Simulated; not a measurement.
The compound is IrCl3 (honeycomb trihalide sheet).

The cell holds 8 atoms: 2 Ir and 6 Cl. Its edges and angles: a = 5.964 Å, b = 5.964 Å, c = 29.523 Å, α = 90.0°, β = 90.0°, γ = 120.0°. Vacuum lies along c.

```xyz
8
Lattice="-2.4350 4.8700 2.4350 4.8700 -2.4350 2.4350 17.0452 17.0452 -17.0452" Properties=species:S:1:pos:R:3
Ir    7.8799    5.4449   -3.0099
Ir    5.4449    7.8799   -3.0099
Cl    5.3261    7.8827   -5.3261
Cl    7.8827    5.3261   -5.3261
Cl    7.7611    7.7611   -3.0127
Cl    3.1286    7.8770   -3.1286
Cl    7.8770    3.1286   -3.1286
Cl    5.5636    5.5636   -3.0070
```

The structure was relaxed with LDA. The structure was generated from a model, not taken from a measurement. The runs that relaxed it are not among those shown. The program's search for lower electronic states was switched off, so nothing shows that the state found is the lowest. Spin-orbit coupling is left out unless a run names it. PAW set soft_2, made with PBE.

A constrained-RPA run (non-magnetic LDA; Ir eg, bands c1 to c4, 6×6×1 mesh, medium accuracy) builds 4 functions on bands 0.45 eV wide, with 0.0 electrons in the window. The bare on-site interaction is 8.9 eV and the bare J 0.45 eV.

Question: What U and J survive the screening?

On the Ir eg shell, U = 3.05 eV (34 % of the bare value), U′ = 2.53 eV, J = 0.26 eV.

The parent state is non-magnetic and the interaction static (zero frequency); U depends on the window and the orbitals, so it belongs to this model alone. Spin-orbit coupling, which is strong for atoms this heavy, is left out.

The run (SCF and constrained RPA, LDA, IrCl3, 8 atoms, k-mesh 6×6×1, cutoff 420 eV, screening k-mesh 6×6×1) took 18 min on 4 threads of Arm Neoverse V2, shared host.

[Paths, hosts, dates, memory and timing lines, banners, echoed tables and standing remarks are left out of the program output.]

[Logs are printed without paths, hosts, clocks, repeated set-up lines and the standing remarks that a program may print on its own settings, such as how far it seeks lower states.]

[Runs of the session that timed out or met a known fault of the program may be left out.]

[Hosts, paths, dates, database ids (printed as entryN), source tags and the programs' standing remarks are cut or masked in the printed files.]
